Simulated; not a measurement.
**λ, α²F and ρ(T) of AlZn in the L11 ordering**

Symmetry: R-3m, No. 166, trigonal system. Conventional cell: a = 2.736 Å, b = 2.736 Å, c = 13.656 Å, α = 90.00°, β = 90.00°, γ = 120.00°. Nearest to Al lie 6 Al at 2.74 Å and 6 Zn at 2.77 Å. Zn has 6 Zn at 2.74 Å and 6 Al at 2.77 Å nearest. Farther neighbours are not listed.

- method: DFT LDA, scalar-relativistic, plane waves, PAW
- program: unnamed code
- settings of one run: cutoff 420 eV, 8×8×8 k-mesh, Methfessel-Paxton occupations, smearing width 0.2 eV, 12×12×12 scattering mesh, electron occupations off, 2×2×2 q-mesh
- cost: 9 runs, 21 min in all on 4 threads of Arm Neoverse V1, shared host (the runs of this entry)
- notes: The structure was built from a prototype and need not be the compound’s stable phase. The structure is a hand-built model. In the run quoted no mode is imaginary at the wavevectors of the 2×2×2 mesh; wavevectors off that mesh are interpolated. Only scattering by harmonic phonons counts; impurities, grain boundaries and thermal expansion are left out. The structure was built by hand as an ordered model, and its stability against other phases was not tested.
- run: LDA, q 2×2×2, k 8×8×8, scattering 12×12×12
- coupling constant λ: 0.486
- log mean phonon energy ħω_log: 17.1 meV
- states at the Fermi level: 0.315 states/eV/spin/cell
- resistivity at 300 K, principal values: 3.70, 4.34, 4.34 μΩ cm
- Drude plasma energy: 11.3 eV
- resistivity times mean free path: 6.05 × 10⁻¹⁶ Ω m²
- Hall coefficient at 300 K: -3.4 × 10⁻¹¹ m³/C
- change between its two finest scattering meshes: λ 9 %, resistivity at 300 K 4 %
- time of that run: 92 s
- mean coupling λ at the supercell's wavevectors, LDA, k 10×10×10, width 0.298 eV: 0.460; 0.439 on the denser mesh 18×18×18

On the last rung that gave a resistivity at the base settings (q 2×2×2, k 8×8×8, scattering 12×12×12), AlZn in the L11 ordering has λ = 0.49 and a phonon-limited resistivity of 4.12 μΩ cm at 300 K. Couplings at a small supercell's wavevectors rest on few pairs of levels; they show trends and are no converged coupling constant.

[Hosts, paths, dates, database ids (printed as entryN), source tags and the programs' standing remarks are cut or masked in the printed files.]
